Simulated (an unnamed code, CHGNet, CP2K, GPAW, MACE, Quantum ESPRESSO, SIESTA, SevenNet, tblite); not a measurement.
# What went wrong? CP2K on random packing of Ge16S84 (at. %) (83 atoms)

Program: CP2K 2026.2, a calculation on a cell of 13 Ge and 70 S, 26.1 Å³ an atom.

File input.inp:

```
&GLOBAL
  PROJECT cell
  RUN_TYPE ENERGY_FORCE
  PRINT_LEVEL LOW
&END GLOBAL
&FORCE_EVAL
  METHOD QS
  STRESS_TENSOR ANALYTICAL
  &DFT
    BASIS_SET_FILE_NAME BASIS_MOLOPT_UZH
    POTENTIAL_FILE_NAME POTENTIAL_UZH
    &MGRID
      CUTOFF 350
      REL_CUTOFF 50
    &END MGRID
    &QS
      EPS_DEFAULT 1.0E-12
    &END QS
    &SCF
      SCF_GUESS ATOMIC
      EPS_SCF 1.0E-06
      MAX_SCF 80
      ADDED_MOS 14
      &DIAGONALIZATION
        ALGORITHM STANDARD
      &END DIAGONALIZATION
      &SMEAR ON
        METHOD FERMI_DIRAC
        ELECTRONIC_TEMPERATURE [K] 580
      &END SMEAR
      &MIXING
        METHOD DIRECT_P_MIXING
        ALPHA 0.8
      &END MIXING
      &PRINT
        &RESTART OFF
        &END RESTART
      &END PRINT
    &END SCF
    &XC
      &XC_FUNCTIONAL PBE
      &END XC_FUNCTIONAL
    &END XC
    &PRINT
      &MULLIKEN ON
      &END MULLIKEN
      &HIRSHFELD ON
        SHAPE_FUNCTION DENSITY
      &END HIRSHFELD
      &MO ON
        EIGENVALUES T
        OCCUPATION_NUMBERS T
        MO_INDEX_RANGE 225 248
        &EACH
          QS_SCF 0
        &END EACH
        ADD_LAST NUMERIC
      &END MO
    &END PRINT
  &END DFT
  &SUBSYS
    &CELL
      A 12.94450 0.00000 0.00000
      B 0.00000 12.94450 0.00000
      C 0.00000 0.00000 12.94450
    &END CELL
    &COORD
      SCALED
      Ge 0.28153 0.08734 0.96950
      Ge 0.15948 0.74855 0.82765
      Ge 0.55773 0.11187 0.30523
      Ge 0.57144 0.59363 0.57912
      Ge 0.21429 0.35200 0.15525
      Ge 0.92901 0.23526 0.29890
      Ge 0.32140 0.35235 0.44852
      Ge 0.83156 0.78455 0.64114
      Ge 0.00406 0.04258 0.95174
      Ge 0.43807 0.68624 0.74377
[... 69 atom lines left out ...]
      S 0.00709 0.90347 0.35470
      S 0.11429 0.24421 0.37329
      S 0.75270 0.41112 0.99123
      S 0.69240 0.80159 0.25211
    &END COORD
    &KIND Ge
      BASIS_SET DZVP-MOLOPT-PBE-GTH-q4
      POTENTIAL GTH-PBE-q4
    &END KIND
    &KIND S
      BASIS_SET DZVP-MOLOPT-PBE-GTH-q6
      POTENTIAL GTH-PBE-q6
    &END KIND
  &END SUBSYS
  &PRINT
    &FORCES ON
    &END FORCES
    &STRESS_TENSOR ON
    &END STRESS_TENSOR
  &END PRINT
&END FORCE_EVAL
```

Command:

```bash
> OMP_NUM_THREADS=2 cp2k.psmp -i input.inp > output.txt
```

Numbers of over 12 decimals in the logs are rounded to 6 here.

What it wrote:

```text
CP2K| version string:                                       CP2K version 2026.2
 CP2K| Input file name                                                 input.inp
 GLOBAL| Basis set file name                                    BASIS_MOLOPT_UZH
 GLOBAL| Potential file name                                       POTENTIAL_UZH
 GLOBAL| Run type                                                   ENERGY_FORCE
 GLOBAL| Total number of message passing processes                             1
 GLOBAL| Number of threads for this process                                    2
 TOTAL NUMBERS AND MAXIMUM NUMBERS
  Total number of            - Atomic kinds:                                   2
                             - Atoms:                                         83
                             - Shell sets:                                    83
                             - Shells:                                       415
                             - Primitive Cartesian functions:                332
                             - Cartesian basis functions:                   1162
                             - Spherical basis functions:                   1079
  Maximum angular momentum of- Orbital basis functions:                        2
                             - Local part of the GTH pseudopotential:          0
                             - Non-local part of the GTH pseudopotential:      4
 SCF PARAMETERS         Density guess:                                    ATOMIC
                        max_scf:                                              80
                        eps_scf:                                        1.00E-06
                        added MOs                                        14    0
                        Mixing method:                           DIRECT_P_MIXING
                        Smear method:                                FERMI_DIRAC
                        Electronic temperature [K]:                        580.0
                        Electronic temperature [a.u.]:                  1.84E-03
                        Accuracy threshold:                             1.00E-10
 Extrapolation method: initial_guess
 Number of electrons:                                                        472
 Number of occupied orbitals:                                                236
 Number of molecular orbitals:                                               250
 Number of orbital functions:                                               1079
 Number of independent orbital functions:                                   1079
 SCF WAVEFUNCTION OPTIMIZATION
  Step     Update method    Convergence         Total energy    Change
 *** the last MO => Add more MOs for proper smearing.                   ***
     1 P_Mix/Diag. 0.80E+00     0.56903072      -764.3341773930 -7.64E+02
 *** the last MO => Add more MOs for proper smearing.                   ***
     2 P_Mix/Diag. 0.80E+00     1.51406150      -762.2024030777  2.13E+00
     3 P_Mix/Diag. 0.80E+00     8.04672811      -683.4710701210  7.87E+01
[...]
79 P_Mix/Diag. 0.80E+00    12.51497042      1006.2722622183  1.60E+02
    80 P_Mix/Diag. 0.80E+00    12.23292247       843.1197318862 -1.63E+02
  Leaving inner SCF loop after reaching    80 steps.
  Electronic density on regular grids:       -472.0000000000        0.0000000000
  Core density on regular grids:              471.9999999993       -0.0000000007
  Total charge density on r-space grids:       -0.0000000007
  Total charge density g-space grids:          -0.0000000007
  Overlap energy of the core charge distribution:               7.2739e-10
  Self energy of the core charge distribution:              -1800.675086
  Core Hamiltonian energy:                                    677.217293
  Hartree energy:                                            2179.645646
  Exchange-correlation energy:                               -213.065256
  Electronic entropic energy:                                  -0.00518549
  Fermi energy:                                                -3.999098
  Total energy:                                               843.119732
  Total energy (extrapolated to T->0):                        843.122325
 *   ___                                                                       *
 *  /   \                                                                      *
 * [ABORT]                                                                     *
 *  \___/     SCF run NOT converged. To continue the calculation regardless,   *
 *    |             please set the keyword IGNORE_CONVERGENCE_FAILURE.         *
 *  O/|                                                                        *
 * /| |                                                                        *
```

Wall time 8.4 min (2 threads of Intel Xeon Platinum 8259CL at 2.50GHz (Skylake/Cascade Lake), shared host); peak memory 1.5 GiB.

Banners, paths, timers and routine set-up lines are dropped from the logs unmarked, and long logs keep their key lines alone; longer cuts are marked.

Q: Name the fault.

Mixing far too strong: mixer DIRECT_P_MIXING and mixing weight 0.8.

The run ended unconverged.

[Also dropped from logs without a mark: logging warnings of Python, and SIESTA's first energy breakdown and zero terms.]

[Logs are printed without paths, hosts, clocks, repeated set-up lines and the standing remarks that a program may print on its own settings, such as how far it seeks lower states.]

[Hosts, paths, dates, database ids (printed as entryN), source tags and the programs' standing remarks are cut or masked in the printed files.]

[This study's Quantum ESPRESSO runs used version 7.5.]
